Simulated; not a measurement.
Computed results, one entry a study.

```xyz
13
Lattice="13.140 0.000 0.000 0.000 13.140 0.000 0.000 0.000 3.197" Properties=species:S:1:pos:R:3 subject="The perfect W wire along [100], 13 atoms a period" method="DFT PBE, plane waves, PAW; relaxation of a wire's period; PAW set soft_1 (and 1 further level or step)" program="unnamed code" settings_of_one_run="cutoff 420 eV, 1×1×26 k-mesh, Fermi-Dirac occupations, smearing width 0.05 eV, PAW set soft 1" cost="2 runs, 4.1 min in all on 4 threads of Arm Neoverse V1, shared host (the runs of this entry)" notes="Values taken over the cell’s volume include its vacuum. Spin-orbit coupling is left out. Spin-orbit coupling is left out, which matters for the bands of heavy atoms." cell_length_pbe="3.197 Å" ballistic_conductance_by_band_crossings_a_lower_bound_pbe="15 G₀"
W     3.715    3.715    0.000
W     3.457    6.570    0.000
W     3.715    9.425    0.000
W     6.570    3.457    0.000
W     6.570    6.570    0.000
W     6.570    9.683    0.000
W     9.425    3.715    0.000
W     9.683    6.570    0.000
W     9.425    9.425    0.000
W     5.036    5.036    1.598
W     5.036    8.104    1.598
W     8.104    5.036    1.598
W     8.104    8.104    1.598
```

[Logs are printed without paths, hosts, clocks, repeated set-up lines and the standing remarks that a program may print on its own settings, such as how far it seeks lower states.]

[Hosts, paths, dates, database ids (printed as entryN), source tags and the programs' standing remarks are cut or masked in the printed files.]
